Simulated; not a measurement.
# CeSb (Fm-3m): electron–phonon coupling and resistivity, part 3 of 4

Each step names its level of theory.

So far, coupling constant λ: step 4 (coupling and resistivity: q 2×2×2, k 4×4×4, scattering 8×8×8) 0.171. Also resistivity at 300 K (μΩ cm): step 4 47.7. The relaxed cell has a = 6.406 Å (conventional setting).

**5. Electron–phonon run: q 2×2×2, k 6×6×6, scattering 8×8×8**

Level of this step: DFT PBEsol, scalar-relativistic, plane waves, PAW, the trivalent lanthanide norm-conserving with 4f in the core.

The next rung changes the k mesh of the density and its response; the phonon self-energy between the q points, now taken in.

Input file input.yaml:

```yaml
crystal:
  lattice:
    - [0.0, 3.2028476298, 3.2028476298]
    - [3.2028476298, 0.0, 3.2028476298]
    - [3.2028476298, 3.2028476298, 0.0]
  atoms:
    - { symbol: Ce, position: [0.0, 0.0, 0.0] }
    - { symbol: Sb, position: [0.5, 0.5, 0.5] }
kpoints:
  mp_grid: { grid: [6, 6, 6] }
hamiltonian:
  xc: pbesol
  pseudopotentials:
    kind: paw
    paw: { Ce: "pseudopotentials/pbe/nc/lanthanide_3plus/Ce.nc.paw" }
scf:
  occupations: { method: methfessel_paxton, width: 0.2 }
output:
  eigenvalues: true
phonons:
  method: dfpt
  qmesh: [2, 2, 2]
  temperatures: { t_max: 1000, t_step: 50 }
  qpath:
    path:
      - [[0.0, 0.0, 0.0], [0.5, 0.0, 0.5], [0.625, 0.25, 0.625]]
      - [[0.375, 0.375, 0.75], [0.0, 0.0, 0.0], [0.5, 0.5, 0.5], [0.5, 0.25, 0.75], [0.5, 0.0, 0.5]]
    npoints: 10
  electrical_resistivity:
    mesh: [8, 8, 8]
    temperatures: [20.0, 50.0, 77.0, 100.0, 150.0, 200.0, 300.0, 400.0, 600.0, 800.0]
  superconductivity: { mesh: [8, 8, 8] }
```

Run with:

```bash
dft run input.yaml --threads 4 --pin off --max-ram 10240MiB --backend cpu --events-out ev --progress --plain --runs-dir out
```

Numbers of over 12 decimals in the logs are rounded to 6 here.

What it wrote:

```text
[...]
Crystal: 2 atoms, lattice volume = 65.711 Å³
Basis set: ecut = 653.07327 eV, 2445 PW (Γ), exchange–correlation on 80×80×80 points (8 copies of the dense FFT grid, shifted against one another)
Bands: 17, of which v1, the nominal top of the filled ones, is band 13 counted from 1 (12 counted from 0)
Symmetry: 48 space group operations
k-points: 16 of 216
[...]
not converged in the mesh (λ): between neighbouring meshes, the two finest first, λ moves by 64.73 % and the anisotropic transition temperature over the full bandwidth at μ* = 0.13 by nothing (neither mesh has one); converged means that the two finest part by at most 2.00 % and 5.00 %
  vibrations of 8 cells: unjudged by the run; compare a larger repeat
[...]
[key lines of the parts left out:]
SCF converged after 9 iterations
Free energy (F): -7381.078423 eV
Fermi energy:    9.929397 eV
```

It took 48 s on 4 threads of Arm Neoverse V2, shared host; peak memory 1.3 GiB; 3 min of CPU time.

This step gave:

```yaml
zero_point_energy: 0.03988 eV/cell
highest_frequency_solved_or_plainly_interpolated: 144.5 cm⁻¹
debye_temperature_second_moment: 206 K
resistivity_at_300_k: 31.94 μΩ cm
coupling_constant_lambda: 0.1165
density_of_states_at_the_fermi_level: 0.1615 states/eV a spin and cell
log_mean_phonon_energy_omega_log: 14.02 meV
transport_coupling_constant_lambda_tr: 0.1209, 0.1209, 0.1209 (xx, yy, zz)
drude_plasma_energy: 2.06, 2.06, 2.06 eV (xx, yy, zz)
resistivity_times_mean_free_path: 72.84, 72.84, 72.84 × 10⁻¹⁶ Ω m² (xx, yy, zz)
second_moment_phonon_energy_omega: 15.39 meV
coupling_lambda_by_branch: 0.00823, 0.0119, 0.0115, 0.0244, 0.0266, 0.0338 (branches by rank of frequency)
```

Some points of the scattering mesh along the symmetry lines, up to three branches each (those of largest λ), at most 39 rows; the frequencies are those of the scattering step, which can differ from the solved and plainly interpolated ones; single rows converge slowly. Mode couplings:

| q1 | q2 | q3 | branch | ħω (meV) | λ_q | half width (meV) |
| --- | --- | --- | --- | --- | --- | --- |
| 0.25 | 0 | 0.25 | 4 | 16.05 | 0.137 | 0.0179 |
| 0.25 | 0 | 0.25 | 5 | 17.32 | 0.0619 | 0.00942 |
| 0.25 | 0 | 0.25 | 6 | 17.32 | 0.0619 | 0.00942 |
| 0.5 | 0 | 0.5 | 3 | 9.36 | 0.0819 | 0.00364 |
| 0.5 | 0 | 0.5 | 4 | 16.58 | 0.084 | 0.0117 |
| 0.5 | 0 | 0.5 | 5 | 16.58 | 0.084 | 0.0117 |
| 0.375 | 0.375 | 0.75 | 3 | 11.27 | 0.0136 | 8.75e-4 |
| 0.375 | 0.375 | 0.75 | 4 | 15.74 | 0.0723 | 0.0091 |
| 0.375 | 0.375 | 0.75 | 5 | 17.91 | 0.00706 | 0.00115 |
| 0.125 | 0.125 | 0.25 | 3 | 8.43 | 0.0582 | 0.0021 |
| 0.125 | 0.125 | 0.25 | 5 | 17.33 | 0.0619 | 0.00944 |
| 0.125 | 0.125 | 0.25 | 6 | 18.09 | 0.22 | 0.0365 |
| 0.25 | 0.25 | 0.25 | 4 | 16.4 | 0.0142 | 0.00193 |
| 0.25 | 0.25 | 0.25 | 5 | 16.4 | 0.0142 | 0.00193 |
| 0.25 | 0.25 | 0.25 | 6 | 19.16 | 0.0755 | 0.0141 |
| 0.5 | 0.5 | 0.5 | 3 | 14.2 | 1.12e-6 | 1.15e-7 |
| 0.5 | 0.5 | 0.5 | 4 | 14.2 | 1.12e-6 | 1.15e-7 |
| 0.5 | 0.5 | 0.5 | 6 | 17.56 | 1.34e-6 | 2.10e-7 |
| 0.5 | 0.25 | 0.75 | 1 | 8.67 | 0.0257 | 9.83e-4 |
| 0.5 | 0.25 | 0.75 | 2 | 8.67 | 0.0257 | 9.83e-4 |
| 0.5 | 0.25 | 0.75 | 4 | 15.01 | 0.0075 | 8.58e-4 |
| 0.5 | 0 | 0.5 | 3 | 9.36 | 0.0819 | 0.00364 |
| 0.5 | 0 | 0.5 | 4 | 16.58 | 0.084 | 0.0117 |
| 0.5 | 0 | 0.5 | 5 | 16.58 | 0.084 | 0.0117 |

Some states were left unconverged by the eigensolver. By its own test the run is not converged in the mesh. λ = 0.117 and 31.9 μΩ cm at 300 K, against 0.171 and 47.7 in the run with q 2×2×2, k 4×4×4, scattering 8×8×8 (-31.7 % and -33.0 %). The run's own test puts 97 % between its two finest meshes on the component of the resistivity at 300 K that moves most, more than that change; on the next coarser mesh the mean ρ changes by -21.6 % between the two runs, against -33.0 % on the finest. By the run's own test λ moves by 65 % between its two finest scattering meshes.

**6. Deformation potentials: phonons at a Fermi–Dirac width of 0.1 eV, norm-conserving files**

The exported deformation potentials allow the same Gaussian double-delta sums that other programs print.

This step: DFT PBEsol, scalar-relativistic, plane waves, norm-conserving pseudopotentials, 4f of the trivalent lanthanide in the core.

input.yaml, the sections that differ from step 5:

```yaml
kpoints:
  mp_grid: { grid: [8, 8, 8] }
hamiltonian:
  xc: pbesol
  pseudopotentials:
    kind: nc
    paw: { Ce: "pseudopotentials/pbe/nc/lanthanide_3plus/Ce.nc.paw" }
scf:
  occupations: { method: fermi_dirac, width: 0.1 }
  n_extra_bands: 14
phonons:
  method: dfpt
  qmesh: [2, 2, 2]
  temperatures: { t_max: 1000, t_step: 50 }
  qpath:
    path:
      - [[0.0, 0.0, 0.0], [0.5, 0.0, 0.5], [0.625, 0.25, 0.625]]
      - [[0.375, 0.375, 0.75], [0.0, 0.0, 0.0], [0.5, 0.5, 0.5], [0.5, 0.25, 0.75], [0.5, 0.0, 0.5]]
    npoints: 10
  electron_phonon_deformation_potentials: { window_half_width: 2.5 }
# crystal, output: as in step 5
```

What it wrote:

```text
[...]
Crystal: 2 atoms, lattice volume = 65.711 Å³
Basis set: ecut = 1088.45545 eV, 5329 PW (Γ), exchange–correlation on 100×100×100 points (8 copies of the dense FFT grid, shifted against one another)
Bands: 27, of which v1, the nominal top of the filled ones, is band 13 counted from 1 (12 counted from 0)
Symmetry: 48 space group operations
k-points: 29 of 512
[...]
SCF iter   1: F=—  HF=-3443.245539 eV  |F-HF|=—  |Δ(HF+E_count)|=         —  Δρ=3.51e-2  dr2=1.28e0  ethr=3.10e-3  ⟨swp⟩=5.4  Hψ=4029  notcnv=0  defer=72
[...]
SCF iter   9: F=-3442.771332 eV  HF=-3442.771332 eV  |F-HF|=2.27e-12  |Δ(HF+E_count)|=  5.28e-11  Δρ=1.13e-7  dr2=5.46e-12  ethr=1.00e-12  ⟨swp⟩=12.3  Hψ=5685  notcnv=0
SCF 1 converged in 9 iterations: F = -3442.771332 eV  dr2 = 5.46e-12
[...]
SCF iter   2: F=-3442.771332 eV  HF=-3442.771332 eV  |F-HF|=4.55e-13  |Δ(HF+E_count)|=   1.43e-7  Δρ=9.15e-8  dr2=3.42e-12  ethr=1.00e-12  ⟨swp⟩=8.1  Hψ=3834  notcnv=0
SCF 2 converged in 2 iterations: F = -3442.771332 eV  dr2 = 3.42e-12
[...]
SCF converged after 9 iterations
Free energy (F): -3442.771332 eV
[...]
Internal energy: -3442.759124 eV  (E = F + TS)
E sigma→0 (E₀):  -3442.765228 eV
Entropy (-TS):   -0.012208 eV (-6.104 meV/atom)
Fermi energy:    10.271199 eV
[...]
--- Band table (eV; the first three rows and the last of 29) ---
  k-point 0: bands = [... 9 lower, 0.9443, 10.9731, 10.9731, 10.9731, 11.2377, 11.2377, 11.2377, 11.9489, ... 10 higher]
  k-point 1: bands = [... 9 lower, 1.1165, 9.7090, 10.0443, 10.0443, 11.5089, 11.5089, 11.7364, 13.0873, ... 10 higher]
  k-point 2: bands = [... 9 lower, 1.5667, 8.2348, 9.1250, 9.1250, 12.0659, 12.0659, 12.0725, 14.8169, ... 10 higher]
  k-point 28: bands = [... 9 lower, 1.9018, 8.2763, 8.5537, 8.5537, 12.6143, 12.6143, 13.7270, 14.0902, ... 10 higher]
[...]
ASR residual: 1.699e-4 → 0.000e0 eV/Å²; symmetrization residual: 4.673e-11 eV/Å²
  ASR residual per site (eV/Å²): 8.57e-5 1.70e-4
  Γ frequencies (cm⁻¹): 0.00 0.00 0.00 139.67 139.67 139.67
--- Phonons (arbitrary-q DFPT): 3 irreducible q on the 2×2×2 mesh ---
[...]
interpolated dispersion: 62 rows × 6 modes
[...]
Electron–phonon deformation potentials of 3 wavevectors written to <dir>
```

Run time: 58 s. Hardware: 4 threads; peak memory 3.6 GiB.

This run has no spin polarisation, although Ce can carry a moment.

This step gave:

| Item | Value |
| --- | --- |
| zero point energy | 0.04024 eV/cell |
| highest frequency, solved or plainly interpolated | 145.3 cm⁻¹ |
| Debye temperature (second moment) | 208 K |

Allen's double-delta sum on the run's k mesh, delta = exp(-(x/sigma)^2)/(sigma sqrt(pi)); at the zone centre the sum is no linewidth. Double-delta sums:

| q1 | q2 | q3 | star | mode | omega (meV) | lambda_q, sigma 0.05 eV | lambda_q, sigma 0.1 eV | lambda_q, sigma 0.2 eV | lambda_q, sigma 0.3 eV | lambda_q, sigma 0.4 eV | half width at sigma 0.2 (meV) | <D²> at sigma 0.2 ((eV/Å)²) | nesting at sigma 0.2 (1/eV²) |
| --- | --- | --- | --- | --- | --- | --- | --- | --- | --- | --- | --- | --- | --- |
| 0 | 0 | 0 | 1 | 1 | -2.17e-7 | - | - | - | - | - | 1.82e-5 | 6.69e-4 | 0.5421 |
| 0 | 0 | 0 | 1 | 2 | -2.17e-7 | - | - | - | - | - | 1.82e-5 | 6.69e-4 | 0.5421 |
| 0 | 0 | 0 | 1 | 3 | -1.53e-7 | - | - | - | - | - | 1.82e-5 | 6.69e-4 | 0.5421 |
| 0 | 0 | 0 | 1 | 4 | 17.32 | 4.48e-19 | 1.29e-4 | 0.08646 | 0.1498 | 0.1734 | 0.01285 | 0.4728 | 0.5421 |
| 0 | 0 | 0 | 1 | 5 | 17.32 | 4.48e-19 | 1.29e-4 | 0.08646 | 0.1498 | 0.1734 | 0.01285 | 0.4728 | 0.5421 |
| 0 | 0 | 0 | 1 | 6 | 17.32 | 4.48e-19 | 1.29e-4 | 0.08646 | 0.1498 | 0.1734 | 0.01285 | 0.4728 | 0.5421 |
| 0 | 0 | -0.5 | 4 | 1 | 12.31 | 1.39e-300 | 1.79e-75 | 1.45e-20 | 7.29e-11 | 1.87e-7 | 1.09e-21 | 2.17e-8 | 7.68e-20 |
| 0 | 0 | -0.5 | 4 | 2 | 12.31 | 1.39e-300 | 1.79e-75 | 1.45e-20 | 7.29e-11 | 1.87e-7 | 1.09e-21 | 2.17e-8 | 7.68e-20 |
| 0 | 0 | -0.5 | 4 | 3 | 14.24 | 1.37e-300 | 1.77e-75 | 1.44e-20 | 7.91e-11 | 2.44e-7 | 1.45e-21 | 2.88e-8 | 7.68e-20 |
| 0 | 0 | -0.5 | 4 | 4 | 14.24 | 1.37e-300 | 1.77e-75 | 1.44e-20 | 7.91e-11 | 2.44e-7 | 1.45e-21 | 2.88e-8 | 7.68e-20 |
| 0 | 0 | -0.5 | 4 | 5 | 16.18 | 3.73e-302 | 4.79e-77 | 3.87e-22 | 3.99e-12 | 7.76e-8 | 5.03e-23 | 1.00e-9 | 7.68e-20 |
| 0 | 0 | -0.5 | 4 | 6 | 17.5 | 3.96e-301 | 5.09e-76 | 4.10e-21 | 2.25e-11 | 1.38e-7 | 6.23e-22 | 1.24e-8 | 7.68e-20 |
| 0 | -0.5 | -0.5 | 3 | 1 | 7.652 | 2.10e-20 | 3.76e-6 | 0.009439 | 0.03032 | 0.04509 | 2.74e-4 | 0.06041 | 0.09044 |
| 0 | -0.5 | -0.5 | 3 | 2 | 7.652 | 2.10e-20 | 3.76e-6 | 0.009439 | 0.03032 | 0.04509 | 2.74e-4 | 0.06041 | 0.09044 |
| 0 | -0.5 | -0.5 | 3 | 3 | 9.279 | 0.1677 | 0.1169 | 0.1282 | 0.1405 | 0.1219 | 0.005473 | 1.207 | 0.09044 |
| 0 | -0.5 | -0.5 | 3 | 4 | 16.81 | 2.89e-19 | 8.87e-5 | 0.08173 | 0.1623 | 0.1748 | 0.01145 | 2.525 | 0.09044 |
| 0 | -0.5 | -0.5 | 3 | 5 | 16.81 | 2.89e-19 | 8.87e-5 | 0.08173 | 0.1623 | 0.1748 | 0.01145 | 2.525 | 0.09044 |
| 0 | -0.5 | -0.5 | 3 | 6 | 17.89 | 0.1097 | 0.07632 | 0.0382 | 0.02529 | 0.01827 | 0.006063 | 1.337 | 0.09044 |

Mean over the q mesh without its centre; few wavevectors enter, so none of the widths can be taken as converged. The coupling constant λ, lambda by Gaussian width:

| Gaussian width (eV) | coupling constant λ, lambda |
| --- | --- |
| 0.050 | 0.119 |
| 0.100 | 0.0829 |
| 0.200 | 0.149 |
| 0.300 | 0.236 |
| 0.400 | 0.249 |

Among the solved wavevectors the lowest mode, translations apart, is 61.7 cm⁻¹, so these are real on this k mesh.

**7. Resistivity: q 3×3×3, k 9×9×9, scattering 12×12×12**

The next rung changes the q mesh, which sets the reach of the force constants and couplings; the k mesh of the density and its response; the scattering mesh, which samples the Fermi surface.

This step: DFT PBEsol, scalar-relativistic, plane waves, PAW, the trivalent lanthanide norm-conserving with 4f in the core.

input.yaml, the sections that differ from step 6:

```yaml
kpoints:
  mp_grid: { grid: [9, 9, 9] }
hamiltonian:
  xc: pbesol
  pseudopotentials:
    kind: paw
    paw: { Ce: "pseudopotentials/pbe/nc/lanthanide_3plus/Ce.nc.paw" }
scf:
  occupations: { method: methfessel_paxton, width: 0.2 }
phonons:
  method: dfpt
  qmesh: [3, 3, 3]
  temperatures: { t_max: 1000, t_step: 50 }
  qpath:
    path:
      - [[0.0, 0.0, 0.0], [0.5, 0.0, 0.5], [0.625, 0.25, 0.625]]
      - [[0.375, 0.375, 0.75], [0.0, 0.0, 0.0], [0.5, 0.5, 0.5], [0.5, 0.25, 0.75], [0.5, 0.0, 0.5]]
    npoints: 10
  electrical_resistivity:
    mesh: [12, 12, 12]
    temperatures: [20.0, 50.0, 77.0, 100.0, 150.0, 200.0, 300.0, 400.0, 600.0, 800.0]
  superconductivity: { mesh: [12, 12, 12] }
# crystal, output: as in step 6
```

What it wrote:

```text
[...]
Crystal: 2 atoms, lattice volume = 65.711 Å³
Basis set: ecut = 653.07327 eV, 2445 PW (Γ), exchange–correlation on 80×80×80 points (8 copies of the dense FFT grid, shifted against one another)
Bands: 17, of which v1, the nominal top of the filled ones, is band 13 counted from 1 (12 counted from 0)
Symmetry: 48 space group operations
k-points: 35 of 729
[...]
none_found: no transition down to 0.1 K
[...]
converged in the mesh: between neighbouring meshes, the two finest first, λ moves by 1.18 % and 244.29 % and the anisotropic transition temperature over the full bandwidth at μ* = 0.13 by nothing (neither mesh has one) and (not known); converged means that the two finest part by at most 2.00 % and 5.00 %
  vibrations of 27 cells: unjudged by the run; compare a larger repeat
[...]
[key lines of the parts left out:]
SCF converged after 9 iterations
Free energy (F): -7381.085097 eV
Fermi energy:    10.098094 eV
```

Run time: 4.3 min. Hardware: 4 threads; peak memory 3 GiB; 17 min of CPU time.

Numbers from this step:

```yaml
zero_point_energy: 0.04039 eV/cell
highest_frequency_solved_or_plainly_interpolated: 155.1 cm⁻¹
debye_temperature_second_moment: 211 K
resistivity_at_300_k: 27.16 μΩ cm
coupling_constant_lambda: 0.1113
density_of_states_at_the_fermi_level: 0.1473 states/eV a spin and cell
log_mean_phonon_energy_omega_log: 13.52 meV
transport_coupling_constant_lambda_tr: 0.1169, 0.1169, 0.1169 (xx, yy, zz)
drude_plasma_energy: 2.22, 2.22, 2.22 eV (xx, yy, zz)
resistivity_times_mean_free_path: 67.93, 67.93, 67.93 × 10⁻¹⁶ Ω m² (xx, yy, zz)
second_moment_phonon_energy_omega: 15.11 meV
coupling_lambda_by_branch: 0.0106, 0.0125, 0.0115, 0.0256, 0.0238, 0.0272 (branches by rank of frequency)
```

Phonon-limited, linearised Boltzmann equation on a 12x12x12 mesh. Table of resistivity, along x by temperature:

| temperature (K) | resistivity, along x (μΩ cm) |
| --- | --- |
| 20 | 0.0838 |
| 50 | 1.58 |
| 77 | 4.38 |
| 100 | 6.98 |
| 150 | 12.4 |
| 200 | 17.4 |
| 300 | 27.2 |
| 400 | 36.6 |
| 600 | 55.1 |
| 800 | 73.4 |

Some states were left unconverged by the eigensolver. By its own test the run is not converged in the mesh. λ = 0.111 and 27.2 μΩ cm at 300 K, against 0.117 and 31.9 in the run with q 2×2×2, k 6×6×6, scattering 8×8×8 (-4.5 % and -15.0 %). The run's own test puts 47 % between its two finest meshes on the component of the resistivity at 300 K that moves most, more than that change.

**8. Resistivity: q 4×4×4, k 12×12×12, scattering 16×16×16**

The next rung changes the q mesh, which sets the reach of the force constants and couplings; the k mesh of the density and its response; the scattering mesh, which samples the Fermi surface.

input.yaml, the sections that differ from step 7:

```yaml
kpoints:
  mp_grid: { grid: [12, 12, 12] }
phonons:
  method: dfpt
  qmesh: [4, 4, 4]
  temperatures: { t_max: 1000, t_step: 50 }
  qpath:
    path:
      - [[0.0, 0.0, 0.0], [0.5, 0.0, 0.5], [0.625, 0.25, 0.625]]
      - [[0.375, 0.375, 0.75], [0.0, 0.0, 0.0], [0.5, 0.5, 0.5], [0.5, 0.25, 0.75], [0.5, 0.0, 0.5]]
    npoints: 10
  electrical_resistivity:
    mesh: [16, 16, 16]
    temperatures: [20.0, 50.0, 77.0, 100.0, 150.0, 200.0, 300.0, 400.0, 600.0, 800.0]
  superconductivity: { mesh: [16, 16, 16] }
# crystal, hamiltonian, scf, output: as in step 7
```

What it wrote:

```text
[...]
Crystal: 2 atoms, lattice volume = 65.711 Å³
Basis set: ecut = 653.07327 eV, 2445 PW (Γ), exchange–correlation on 80×80×80 points (8 copies of the dense FFT grid, shifted against one another)
Bands: 17, of which v1, the nominal top of the filled ones, is band 13 counted from 1 (12 counted from 0)
Symmetry: 48 space group operations
k-points: 72 of 1728
[...]
0.14          -             -    none_found    none_found    none_found    none_found     none_found
      0.16          -             -    none_found    none_found    none_found    none_found     none_found
      0.20          -             -    none_found    none_found    none_found    none_found     none_found
  none_found: no transition down to 0.1 K
[...]
vibrations of 64 cells: unjudged by the run; compare a larger repeat
[...]
[key lines of the parts left out:]
SCF converged after 9 iterations
Free energy (F): -7381.085725 eV
Fermi energy:    10.096424 eV
```

Run time: 19 min. Hardware: 4 threads; peak memory 6.1 GiB; 77 min of CPU time.

This step gave:

```
zero point energy                                 : 0.04049 eV/cell
highest frequency, solved or plainly interpolated : 156 cm⁻¹
resistivity at 300 K                              : 26.43 μΩ cm
coupling constant λ                               : 0.1195
density of states at the Fermi level              : 0.1588 states/eV a spin and cell
log mean phonon energy ħω_log                     : 13.37 meV
transport coupling constant λ_tr                  : 0.1283, 0.1283, 0.1283 (xx, yy, zz)
Drude plasma energy                               : 2.336, 2.336, 2.336 eV (xx, yy, zz)
resistivity times mean free path                  : 61.41, 61.41, 61.41 × 10⁻¹⁶ Ω m² (xx, yy, zz)
second-moment phonon energy ħω₂                   : 15.07 meV
coupling λ by branch                              : 0.0117, 0.0125, 0.013, 0.0274, 0.0249, 0.03 (branches by rank of frequency)
```

(Part 3 of 4 ends here.)

[Logs are printed without paths, hosts, clocks, repeated set-up lines and the standing remarks that a program may print on its own settings, such as how far it seeks lower states.]

[Hosts, paths, dates, database ids (printed as entryN), source tags and the programs' standing remarks are cut or masked in the printed files.]
